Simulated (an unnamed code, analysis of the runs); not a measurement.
# Scatterers in a linear Sn chain, part 3 of 5

Which defect blocks the current most, and in which spin?

unnamed code; DFT PBEsol, plane waves, PAW; relaxation of a chain's period (the session's first sound run).

So far. Step 3 (The wire at its relaxed period): At the computed energy nearest the Fermi level there are 3 channels a spin, and the thermal average gives 3.00 G₀. Step 4 (Relaxation of the scattering region, 12 atoms, defect …): The largest force component on a free atom ends at 0.016 eV/Å, under the limit of 0.03. Ag ends nearest to Sn at 2.68 Å and Sn at 2.68 Å.

## 5. Transmission, 12 atoms, defect one Sn replaced by Ag

This step: DFT PBEsol, plane waves, PAW; transmission of a junction in a chain (unnamed code).

The cell is now read as a scatterer between two semi-infinite leads, named by two sites one period apart. The scattering states in its self-consistent potential are matched to the leads' states at each energy. One point across is taken, as for a wire in vacuum.

Input file input.yaml:

```yaml
crystal:
  lattice:
    - [7.5, 0.0, 0.0]
    - [0.0, 7.5, 0.0]
    - [0.0, 0.0, 32.4539294596]
  atoms:
    - { symbol: Sn, position: [0.5, 0.5, 0.0] }
    - { symbol: Sn, position: [0.5, 0.5, 0.083056017] }
    - { symbol: Sn, position: [0.5, 0.5, 0.166112034] }
    - { symbol: Sn, position: [0.5, 0.5, 0.249168051] }
    - { symbol: Sn, position: [0.5, 0.5, 0.3356414445] }
    - { symbol: Sn, position: [0.5, 0.5, 0.4175643893] }
    - { symbol: Ag, position: [0.5, 0.5, 0.5] }
    - { symbol: Sn, position: [0.5, 0.5, 0.5824356107] }
    - { symbol: Sn, position: [0.5, 0.5, 0.6643585555] }
    - { symbol: Sn, position: [0.5, 0.5, 0.750831949] }
    - { symbol: Sn, position: [0.5, 0.5, 0.833887966] }
    - { symbol: Sn, position: [0.5, 0.5, 0.916943983] }
kpoints:
  mp_grid: { grid: [1, 1, 4] }
scf:
  occupations: { method: fermi_dirac, width: 0.05 }
hamiltonian:
  xc: pbesol
output:
  transmission:
    e_range: [-2, 2]
    de: 0.035
    kmesh: [1, 1]
    reduced_basis: true
    leads: [[11, 0]]
  dos: { projected: true, e_range: [-4, 3] }
  write_potential: true
  write_density: true
  volumetric_format: npy
  elf: true
```

Started as:

```
dft run input.yaml --threads 4 --pin off --max-ram 8192MiB --backend cpu --events-out ev --progress --plain --runs-dir out
```

Numbers of over 12 decimals in the logs are rounded to 6 here.

The program printed:

```text
[...]
Crystal: 12 atoms, lattice volume = 1825.534 Å³
Basis set: ecut = 420 eV, 35685 PW (Γ)
Bands: 104, of which v1, the nominal top of the filled ones, is band 87 counted from 1 (86 counted from 0)
Symmetry: 16 space group operations
[...]
k-points: 3 of 4
[...]
SCF iter   1: F=—  HF=-72951.124895 eV  |F-HF|=—  |Δ(HF+E_count)|=         —  Δρ=2.90e-3  dr2=5.79e-1  ethr=1.77e-3  ⟨swp⟩=6.7  Hψ=1213  notcnv=0  defer=2
[...]
SCF iter  10: F=-72951.046235 eV  HF=-72951.046235 eV  |F-HF|=5.32e-8  |Δ(HF+E_count)|=   2.56e-8  Δρ=8.07e-7  dr2=6.13e-8  ethr=5.78e-11  ⟨swp⟩=12.7  Hψ=938  notcnv=0
SCF 1 converged in 10 iterations: F = -72951.046235 eV  dr2 = 6.13e-8
[...]
transmission: 41 of 246 steps passed
transmission: 82 of 246 steps passed
[...]
transmission: 246 of 246 steps passed
WARN: The output density's exchange-correlation potential varies sharply where the density is thin. Do not read a vacuum level from v_tot or v_xc, or from such a field of the output density. On a cell that repeats whose density bears no net charge and no dipole along the vacuum's axis use v_es (v_loc + v_h of the components); under efield.dipole_correction with no amplitude use v_es + v_field, which holds any externa [...]
SCF converged after 10 iterations
Free energy (F): -72951.046235 eV
[...]
Internal energy: -72950.924764 eV  (E = F + TS)
E sigma→0 (E₀):  -72950.985500 eV
Entropy (-TS):   -0.121470 eV (-10.123 meV/atom)
Fermi energy:    -1.765996 eV
[...]
--- Band table (eV) ---
  k-point 0: bands = [... 83 lower, -2.1132, -1.9422, -1.9422, -1.7658, -1.7658, -1.6653, -1.2017, -1.2017, ... 13 higher]
  k-point 1: bands = [... 83 lower, -2.2497, -2.0005, -2.0005, -1.6997, -1.6997, -1.3156, -1.2634, -1.2634, ... 13 higher]
  k-point 2: bands = [... 83 lower, -2.2167, -2.0523, -2.0523, -1.6390, -1.6390, -1.3257, -1.3257, -0.9497, ... 13 higher]
--- Transmission ---
  basis      : 497 plane waves across, 41 finite elements along
  points     : 1, standing for a mesh of 1 x 1
[...]
crystal 0  : Sn1, at the sites [11, 0], period 2.6955 Å, over 18.87 Å; its Hamiltonian steps by up to 24.7 meV
[...]
filled         : 43.1 meV over the level at which it is neutral
    channels       : 3.000000e0 a spin
[...]
junction   : crystal 0 to crystal 0, 0.65 to 30.41 Å
    transmission   : 1.307578e0 a spin
    error estimate : 4.490282e-4 a spin from the reduction of the transverse basis, at the most 8.211717e-4 at -0.495000 eV
    conductance    : 1.7897e14 S/m² at 300 K (1.7885e14 on every other energy)
    error estimate : 0.1 % from the energy spacing and 0.0 % from band edges of the leads and from resonances (wavevectors taken as independent; lower de), 0.0 % from the reduction of the transverse basis, 4.8 % from the steps of its leads' Hamiltonians or their offsets (lay more layers), 4.1 % from the distance to neutral
    resistance     : 3.1675e-3 Ω µm² beyond half of each lead's own
```

Run time: 41 s. Hardware: 4 threads of AMD EPYC 7B13 (Zen 3), shared host; peak memory 3.1 GiB; 2.5 min of CPU time.

Numbers from this step:

- energy at zero smearing: -72950.9855 eV
- transmission at the energy nearest the Fermi level, one spin: 1.308
- step of the lead's Hamiltonian: 24.7 meV
- conductance of the junction: 1.299 G₀

Transmission, one spin against energy, zero at the Fermi level:

| energy (eV) | transmission, one spin |
| --- | --- |
| -2.00 | 0.176 |
| -1.90 | 0.223 |
| -1.79 | 0.272 |
| -1.69 | 0.321 |
| -1.58 | 0.369 |
| -1.48 | 0.414 |
| -1.37 | 0.456 |
| -1.23 | 0.505 |
| -1.12 | 0.537 |
| -1.02 | 0.564 |
| -0.92 | 0.587 |
| -0.81 | 0.615 |
| -0.70 | 0.674 |
| -0.60 | 0.774 |
| -0.49 | 0.919 |
| -0.39 | 1.12 |
| -0.28 | 1.34 |
| -0.18 | 1.45 |
| -0.07 | 1.39 |
| -0.01 | 1.31 |
| 0.07 | 1.21 |
| 0.17 | 1.09 |
| 0.28 | 1.01 |
| 0.38 | 0.962 |
| 0.48 | 0.936 |
| 0.59 | 0.927 |
| 0.69 | 0.932 |
| 0.80 | 0.948 |
| 0.91 | 0.976 |
| 1.01 | 1.02 |
| 1.11 | 1.07 |
| 1.22 | 1.13 |
| 1.36 | 1.24 |
| 1.47 | 1.34 |
| 1.57 | 1.44 |
| 1.68 | 1.55 |
| 1.78 | 1.65 |
| 1.89 | 1.72 |
| 1.99 | 1.77 |

The open channels of the lead, one spin by energy, zero at the Fermi level:

| energy (eV) | open channels of the lead, one spin |
| --- | --- |
| -2.00 | 1 |
| -1.90 | 1 |
| -1.79 | 1 |
| -1.69 | 1 |
| -1.58 | 1 |
| -1.48 | 1 |
| -1.37 | 1 |
| -1.23 | 1 |
| -1.12 | 1 |
| -1.02 | 1 |
| -0.92 | 3 |
| -0.81 | 3 |
| -0.70 | 3 |
| -0.60 | 3 |
| -0.49 | 3 |
| -0.39 | 3 |
| -0.28 | 3 |
| -0.18 | 3 |
| -0.07 | 3 |
| -0.01 | 3 |
| 0.07 | 3 |
| 0.17 | 3 |
| 0.28 | 3 |
| 0.38 | 3 |
| 0.48 | 3 |
| 0.59 | 3 |
| 0.69 | 3 |
| 0.80 | 3 |
| 0.91 | 3 |
| 1.01 | 3 |
| 1.11 | 3 |
| 1.22 | 3 |
| 1.36 | 3 |
| 1.47 | 3 |
| 1.57 | 3 |
| 1.68 | 3 |
| 1.78 | 3 |
| 1.89 | 3 |
| 1.99 | 3 |

Projected DOS an atom over height of the atomic layer and energy from the Fermi level. Layers: Sn Sn Sn Sn Sn Sn Ag Sn Sn Sn Sn Sn (hydrogen named only where alone); broadened by a Gaussian of 0.15 eV, since few k-points sample the long cell.

Ten even steps from '_' (0.0 states/eV) to '@' (13.3 states/eV), each cell a mean:
```
________________________
..______________________
________________________
__..__..__________..__..
__..__..__..__..__..__..
..________..__..________
________....__....______
....____....__....____..
............__..........
........__________......
________________________
________________________
________________________
________________________
________________________
________________________
________________________
________________________
________________________
________________________
____________::__________
____________@@__________
```
Columns: height of the atomic layer (Å) from 0 to 29.8; rows upwards: energy from the Fermi level (eV) from -3.98 to 1.47.

Valence density in the ca plane at fractional y = 0.500, with atoms of Sn and Ag within 0.2 Å of it. It is the smooth field of the valence electrons, not physical close to the nuclei.

Ten steps, logarithmic in the rise over the least value, from '0' (0 e/Å³) to '9' (19 e/Å³), each cell a mean:
```
00000000000000000000000000000000000000000000
00000000000000000000000000000000000000000000
00000000000000000000000000000000000000000000
00000000000000000000000000000000000000000000
00000000000000000000000000000000000000000000
00000000000000000000000000000000000000000000
01111110011111101111110011111001111110111111
12344211123432111344311124542112343211124432
23577521236764223577532257874223576422257753
24799632247985323699632369985224798632368974
23688632247875223688632368985224688532358863
12455321124553212455421236653112455321235542
11222111112221111222211112321111222111112221
00011000001110000011000000100000011000001110
00000000000000000000000000000000000000000000
00000000000000000000000000000000000000000000
00000000000000000000000000000000000000000000
00000000000000000000000000000000000000000000
00000000000000000000000000000000000000000000
00000000000000000000000000000000000000000000
```
Columns run along c (16.0 Å, from fractional 0.21 to 0.71 of the cell), rows up along a (7.5 Å). Atoms in or near the plane, at fractional coordinates: Sn at (0.25, 0.50), Sn at (0.34, 0.50), Sn at (0.42, 0.50), Ag at (0.50, 0.50), Sn at (0.58, 0.50), Sn at (0.66, 0.50).

ELF in the ca plane at fractional y = 0.500, with atoms of Sn and Ag within 0.2 Å of it. It is the smooth field of the valence electrons, not physical close to the nuclei.

Values, 11 rows by 16 columns, each cell a mean:
```
0.01 0.01 0.01 0.01 0.02 0.01 0.01 0.00 0.00 0.01 0.00 0.00 0.01 0.01 0.02 0.01
0.11 0.17 0.09 0.15 0.20 0.17 0.16 0.09 0.04 0.06 0.05 0.07 0.15 0.17 0.20 0.17
0.33 0.46 0.28 0.41 0.48 0.40 0.42 0.33 0.15 0.13 0.14 0.30 0.41 0.40 0.46 0.45
0.45 0.45 0.42 0.49 0.45 0.52 0.43 0.45 0.27 0.23 0.23 0.45 0.42 0.51 0.46 0.48
0.37 0.20 0.39 0.34 0.21 0.43 0.24 0.30 0.32 0.52 0.31 0.35 0.20 0.43 0.24 0.28
0.30 0.03 0.35 0.24 0.06 0.39 0.11 0.18 0.34 0.72 0.37 0.26 0.05 0.38 0.12 0.16
0.40 0.29 0.41 0.39 0.29 0.47 0.30 0.36 0.31 0.42 0.28 0.39 0.28 0.46 0.31 0.34
0.44 0.50 0.40 0.50 0.50 0.50 0.47 0.45 0.25 0.19 0.21 0.44 0.46 0.50 0.50 0.51
0.27 0.38 0.21 0.33 0.41 0.34 0.35 0.25 0.11 0.11 0.11 0.22 0.34 0.34 0.40 0.37
0.07 0.10 0.05 0.09 0.13 0.11 0.09 0.05 0.03 0.04 0.03 0.04 0.09 0.11 0.12 0.11
0.00 0.00 0.00 0.00 0.00 0.00 0.00 0.00 0.00 0.00 0.00 0.00 0.00 0.00 0.00 0.00
```
Columns run along c (16.0 Å, from fractional 0.21 to 0.71 of the cell), rows up along a (7.5 Å). Atoms in or near the plane, at fractional coordinates: Sn at (0.25, 0.50), Sn at (0.34, 0.50), Sn at (0.42, 0.50), Ag at (0.50, 0.50), Sn at (0.58, 0.50), Sn at (0.66, 0.50).

Electrostatic potential energy in the ca plane at fractional y = 0.500, with atoms of Sn and Ag within 0.2 Å of it. With pseudopotentials it is smooth inside the atoms' cores, unlike the true potential.

Values in eV, 11 rows by 16 columns, each cell a mean:
```
  3   3   3   3   3   3   3   3   3   3   3   3   3   3   3   3
  3   2   3   3   3   3   2   2   2   2   2   2   2   3   3   3
  2   1   2   2   2   2   2   2   2   2   2   2   1   2   2   2
 -1  -6   0  -2  -5   0  -5  -4   0  -3   0  -2  -6   0  -4  -3
-11  -8  -9 -11  -9  -8 -11 -12  -7 -20 -10 -11  -9  -8 -11 -11
-12  10 -12  -8   5 -13   0  -5 -11 -21 -14  -9   7 -13  -1  -4
 -8 -14  -6 -10 -14  -5 -13 -12  -4 -17  -6 -10 -14  -5 -13 -12
  0  -2   1   0  -1   1  -1  -1   1   0   1   0  -2   1  -1  -1
  2   2   2   2   2   3   2   2   2   2   2   2   2   3   2   2
  3   3   3   3   3   3   3   2   2   2   2   2   3   3   3   3
  3   3   3   3   3   3   3   3   3   3   3   3   3   3   3   3
```
Columns run along c (16.0 Å, from fractional 0.21 to 0.71 of the cell; values clipped at the 3rd and 97th percentile), rows up along a (7.5 Å). Atoms in or near the plane, at fractional coordinates: Sn at (0.25, 0.50), Sn at (0.34, 0.50), Sn at (0.42, 0.50), Ag at (0.50, 0.50), Sn at (0.58, 0.50), Sn at (0.66, 0.50).

By hand: the program gives 1.7897 × 10^14 S/m² over the cell's cross-section of 56.25 Å² = 5.625 × 10^-19 m², so one cell conducts 1.007 × 10^-4 S. Divided by G0 = 2e²/h = 7.748 × 10^-5 S this is 1.30 G0, a resistance of 9.93 kΩ.

The conductance is 1.30 G₀, with 3 channels a spin open in the lead. The lead's Hamiltonian steps by 24.7 meV, which the program lets pass, though it counts in the error estimate.

## 6. Landauer integrals, 12 atoms

This step: Landauer integrals over the computed T(E), interpolated linearly between its energies (analysis of the runs above).

Conductance and thermopower are moments of T(E) over the thermal window; sliding the window along E stands for a gate that leaves T(E) rigid.

This step gave:

```yaml
conductance_at_300_k_interpolated_from_t_e: 1.299 G₀
thermopower_at_300_k: 7.014 μV/K
lorenz_number_over_l0: 0.9922
```

T(E) held rigid; rough near sharp steps of T(E). Conductance at 300 K against shift of the leads' level:

| shift of the leads' level (eV) | conductance at 300 K (G₀) |
| --- | --- |
| -1.65 | 0.337 |
| -1.55 | 0.382 |
| -1.45 | 0.424 |
| -1.40 | 0.444 |
| -1.30 | 0.481 |
| -1.20 | 0.514 |
| -1.10 | 0.543 |
| -1.05 | 0.556 |
| -0.95 | 0.580 |
| -0.85 | 0.605 |
| -0.75 | 0.648 |
| -0.65 | 0.726 |
| -0.60 | 0.779 |
| -0.50 | 0.917 |
| -0.40 | 1.11 |
| -0.30 | 1.30 |
| -0.20 | 1.42 |
| -0.15 | 1.43 |
| -0.05 | 1.36 |
| 0.05 | 1.23 |
| 0.15 | 1.12 |
| 0.20 | 1.07 |
| 0.30 | 1.00 |
| 0.40 | 0.957 |
| 0.50 | 0.935 |
| 0.60 | 0.928 |
| 0.65 | 0.929 |
| 0.75 | 0.940 |
| 0.85 | 0.961 |
| 0.95 | 0.993 |
| 1.05 | 1.03 |
| 1.10 | 1.06 |
| 1.20 | 1.12 |
| 1.30 | 1.19 |
| 1.40 | 1.28 |
| 1.45 | 1.32 |
| 1.55 | 1.42 |
| 1.65 | 1.52 |

T(E) held rigid; rough near sharp steps of T(E). Table of thermopower at 300 K by shift of the leads' level:

| shift of the leads' level (eV) | thermopower at 300 K (μV/K) |
| --- | --- |
| -1.65 | -9.89 |
| -1.55 | -8.34 |
| -1.45 | -7.02 |
| -1.40 | -6.43 |
| -1.30 | -5.37 |
| -1.20 | -4.45 |
| -1.10 | -3.66 |
| -1.05 | -3.31 |
| -0.95 | -2.91 |
| -0.85 | -3.81 |
| -0.75 | -6.72 |
| -0.65 | -9.75 |
| -0.60 | -10.9 |
| -0.50 | -13.1 |
| -0.40 | -13.4 |
| -0.30 | -9.54 |
| -0.20 | -2.65 |
| -0.15 | 0.771 |
| -0.05 | 5.76 |
| 0.05 | 7.48 |
| 0.15 | 6.72 |
| 0.20 | 5.90 |
| 0.30 | 4.07 |
| 0.40 | 2.43 |
| 0.50 | 1.11 |
| 0.60 | 0.0453 |
| 0.65 | -0.418 |
| 0.75 | -1.25 |
| 0.85 | -2.00 |
| 0.95 | -2.71 |
| 1.05 | -3.38 |
| 1.10 | -3.70 |
| 1.20 | -4.31 |
| 1.30 | -4.82 |
| 1.40 | -5.17 |
| 1.45 | -5.26 |
| 1.55 | -5.19 |
| 1.65 | -4.78 |

The two levels move by half the bias each and T(E) is held rigid. The current from the zero-bias T(E) by bias:

| bias (V) | current from the zero-bias T(E) (μA) |
| --- | --- |
| 0.000 | 0 |
| 0.100 | 10.1 |
| 0.200 | 20.1 |
| 0.300 | 30.0 |
| 0.400 | 39.8 |
| 0.500 | 49.3 |
| 0.600 | 58.4 |
| 0.700 | 67.1 |
| 0.800 | 75.3 |
| 0.900 | 83.1 |
| 1.000 | 90.5 |
| 1.100 | 97.5 |
| 1.200 | 104 |
| 1.300 | 111 |
| 1.400 | 117 |
| 1.500 | 123 |
| 1.600 | 129 |
| 1.700 | 135 |
| 1.800 | 142 |
| 1.900 | 148 |
| 2.000 | 154 |

By hand, Mott's formula: S = −(π²k²T/3e) d ln T/dE, and π²k²T/3e = 7.33 μV/K × eV at 300 K. The computed T is 1.39 at -0.075 eV and 1.21 at +0.065 eV, so d ln T/dE ≈ -0.989 per eV and S ≈ 7.25 μV/K, against 7.01 from the integrals.

The thermopower is 7.01 μV/K. The Lorenz ratio is 0.99, where the Wiedemann-Franz law gives 1. Moving the level by up to 0.1 eV either way gives 3.7 to 7.5 μV/K.

## 7. Relaxing the junction, 12 atoms, defect one Sn replaced by Be

This step: DFT PBEsol, plane waves, PAW; relaxation of a junction in a chain, ends held (unnamed code).

System of this step: linear Sn chain, one Sn replaced by Be. The cell holds 12 atoms: 11 Sn and 1 Be. Cell: a = 7.500 Å, b = 7.500 Å, c = 31.572 Å, α = 90.0°, β = 90.0°, γ = 90.0°. Regions: held atoms, 7 atoms (7 Sn); free atoms, 5 atoms (4 Sn and 1 Be). Vacuum lies along a and b. The structure's axis is c.

5 atoms at the defect are free to relax, while 7 stay where the perfect chain has them, so that the ends still repeat as a lead.

Input file input.yaml:

```yaml
crystal:
  lattice:
    - [7.5, 0.0, 0.0]
    - [0.0, 7.5, 0.0]
    - [0.0, 0.0, 31.5719294596]
  atoms:
    - { symbol: Sn, position: [0.5, 0.5, 0.0] }
    - { symbol: Sn, position: [0.5, 0.5, 0.085376287] }
    - { symbol: Sn, position: [0.5, 0.5, 0.170752575] }
    - { symbol: Sn, position: [0.5, 0.5, 0.256128862] }
    - { symbol: Sn, position: [0.5, 0.5, 0.341505149] }
    - { symbol: Sn, position: [0.5, 0.5, 0.426881437] }
    - { symbol: Be, position: [0.5, 0.5, 0.5] }
    - { symbol: Sn, position: [0.5, 0.5, 0.573118563] }
    - { symbol: Sn, position: [0.5, 0.5, 0.658494851] }
    - { symbol: Sn, position: [0.5, 0.5, 0.743871138] }
    - { symbol: Sn, position: [0.5, 0.5, 0.829247425] }
    - { symbol: Sn, position: [0.5, 0.5, 0.914623713] }
kpoints:
  mp_grid: { grid: [1, 1, 2] }
scf:
  occupations: { method: fermi_dirac, width: 0.05 }
hamiltonian:
  xc: pbesol
relax:
  constraints: [{ sites: [0, 1, 2, 3, 9, 10, 11] }]
  f_tol: 0.03
  max_steps: 40
```

The program printed:

```text
[...]
Crystal: 12 atoms, lattice volume = 1775.921 Å³
Basis set: ecut = 420 eV, 34681 PW (Γ), exchange–correlation on 108×108×432 points (8 copies of the dense FFT grid, shifted against one another)
Bands: 94, of which v1, the nominal top of the filled ones, is band 78 counted from 1 (77 counted from 0)
Symmetry: 16 space group operations
[...]
k-points: 2
[...]
SCF iter   1: F=—  HF=-65518.192937 eV  |F-HF|=—  |Δ(HF+E_count)|=         —  Δρ=2.85e-3  dr2=3.50e-1  ethr=1.77e-3  ⟨swp⟩=7.0  Hψ=744  notcnv=0
[...]
SCF iter   6: F=-65518.158100 eV  HF=-65518.158103 eV  |F-HF|=2.83e-6  |Δ(HF+E_count)|=   7.20e-8  Δρ=1.44e-5  dr2=5.84e-6  ethr=1.44e-8  ⟨swp⟩=5.0  Hψ=709  notcnv=0
SCF 1 converged in 6 iterations: F = -65518.158100 eV  dr2 = 5.84e-6
[...]
relax step   1: F+E_penalty+E_count = -65518.15809998 eV  Δ(F+E_penalty+E_count) = +0.000e0 eV  max|allowed force component| = 9.139e-1 eV/Å  Δτ_max = 0.0000 Å  (6 SCF iters, dr2 threshold 2.25e-5 eV, accepted)
[...]
SCF iter   5: F=-65518.230005 eV  HF=-65518.230017 eV  |F-HF|=1.18e-5  |Δ(HF+E_count)|=   3.96e-5  Δρ=2.71e-5  dr2=2.41e-5  ethr=3.35e-8  ⟨swp⟩=4.0  Hψ=774  notcnv=0
SCF 2 converged in 5 iterations: F = -65518.230005 eV  dr2 = 2.41e-5
relax step   2: F+E_penalty+E_count = -65518.23000507 eV  Δ(F+E_penalty+E_count) = -7.191e-2 eV  max|allowed force component| = 3.902e-1 eV/Å  Δτ_max = 0.1296 Å  (5 SCF iters, dr2 threshold 5.22e-5 eV, accepted)
SCF iter   1: F=—  HF=-65518.249435 eV  |F-HF|=—  |Δ(HF+E_count)|=         —  Δρ=6.16e-4  dr2=5.99e-2  ethr=3.22e-4  ⟨swp⟩=4.5  Hψ=318  notcnv=0  defer=8
[...]
SCF iter   5: F=-65518.243926 eV  HF=-65518.243927 eV  |F-HF|=1.71e-6  |Δ(HF+E_count)|=   1.36e-7  Δρ=7.69e-6  dr2=2.07e-6  ethr=6.10e-9  ⟨swp⟩=5.0  Hψ=602  notcnv=0
SCF 3 converged in 5 iterations: F = -65518.243926 eV  dr2 = 2.07e-6
[...]
relax step   3: F+E_penalty+E_count = -65518.24392552 eV  Δ(F+E_penalty+E_count) = -1.392e-2 eV  max|allowed force component| = 2.903e-2 eV/Å  Δτ_max = 0.0286 Å  (5 SCF iters, dr2 threshold 9.52e-6 eV, accepted)
[...]
SCF iter   3: F=-65518.243927 eV  HF=-65518.243927 eV  |F-HF|=3.28e-8  |Δ(HF+E_count)|=   5.65e-7  Δρ=1.00e-6  dr2=5.18e-8  ethr=6.41e-11  ⟨swp⟩=4.0  Hψ=784  notcnv=0
SCF 4 converged in 3 iterations: F = -65518.243927 eV  dr2 = 5.18e-8
relax step   4: F+E_penalty+E_count = -65518.24392688 eV  Δ(F+E_penalty+E_count) = -1.360e-6 eV  max|allowed force component| = 2.896e-2 eV/Å  Δτ_max = 0.0000 Å  (3 SCF iters, accepted)
SCF converged after 3 iterations
Free energy (F): -65518.243927 eV
[...]
Internal energy: -65518.165256 eV  (E = F + TS)
E sigma→0 (E₀):  -65518.204592 eV
Entropy (-TS):   -0.078671 eV (-6.556 meV/atom)
Fermi energy:    -1.883693 eV
[...]
--- Forces (eV/Å), atoms counted from 1 ---
  atom   1  Sn     0.00000000     0.00000000     0.00000000
  atom   2  Sn     0.00000000    -0.00000000    -0.28339130
  atom   3  Sn     0.00000000     0.00000000    -0.17536009
  atom   4  Sn    -0.00000000     0.00000000     0.53563986
  atom   5  Sn    -0.00000000    -0.00000000     0.00600910
  atom   6  Sn    -0.00000000    -0.00000000    -0.02895837
  atom   7  Be     0.00000000    -0.00000000    -0.00000000
  atom   8  Sn     0.00000000    -0.00000000     0.02895837
  atom   9  Sn    -0.00000000    -0.00000000    -0.00600910
  atom  10  Sn    -0.00000000     0.00000000    -0.53563986
  atom  11  Sn     0.00000000     0.00000000     0.17536009
  atom  12  Sn     0.00000000    -0.00000000     0.28339130
  max |Σ_I F_I| component: 1.67e-16 eV/Å
--- Relaxed structure (4 steps of the walk, 4 accepted, 0 SCFs on fresh bases) ---
  F+E_penalty+E_count = -65518.24392688 eV   max|allowed force component| = 2.896e-2 eV/Å
  atoms:
    - { symbol: Sn, position: [0.5, 0.5, 0.0] }
    - { symbol: Sn, position: [0.5, 0.5, 0.085376] }
    - { symbol: Sn, position: [0.5, 0.5, 0.170753] }
    - { symbol: Sn, position: [0.5, 0.5, 0.256128862] }
    - { symbol: Sn, position: [0.5, 0.5, 0.344706] }
    - { symbol: Sn, position: [0.5, 0.5, 0.427423] }
    - { symbol: Be, position: [0.5, 0.5, 0.500000] }
    - { symbol: Sn, position: [0.5, 0.5, 0.572577] }
    - { symbol: Sn, position: [0.5, 0.5, 0.655294] }
    - { symbol: Sn, position: [0.5, 0.5, 0.743871] }
    - { symbol: Sn, position: [0.5, 0.5, 0.829247] }
    - { symbol: Sn, position: [0.5, 0.5, 0.914624] }
```

It took 12 s on 4 threads; peak memory 2.2 GiB.

Relaxation path:

| step | energy less that of the first step (eV) | largest force component (eV/Å) |
| --- | --- | --- |
| 1 | 0.0000 | 0.9139 |
| 2 | -0.0719 | 0.3902 |
| 3 | -0.0858 | 0.0290 |
| 4 | -0.0858 | 0.0290 |

The run keeps the 16 symmetry operations that it works with, so distortions that break them were not tested.

The atoms that moved most (Å):

| atom | dx | dy | dz | length |
| --- | --- | --- | --- | --- |
| Sn5 | 0.000 | 0.000 | 0.101 | 0.101 |
| Sn9 | 0.000 | 0.000 | -0.101 | 0.101 |
| Sn6 | 0.000 | 0.000 | 0.017 | 0.017 |
| Sn8 | 0.000 | 0.000 | -0.017 | 0.017 |

This step gave:

```yaml
energy_at_zero_smearing: -65518.2046 eV
```

The largest force component on a free atom ends at 0.029 eV/Å, under the limit of 0.03. Be ends nearest to Sn at 2.29 Å and Sn at 2.29 Å.

(Continued in part 4 of 5.)

[Logs are printed without paths, hosts, clocks, repeated set-up lines and the standing remarks that a program may print on its own settings, such as how far it seeks lower states.]

[Hosts, paths, dates, database ids (printed as entryN), source tags and the programs' standing remarks are cut or masked in the printed files.]
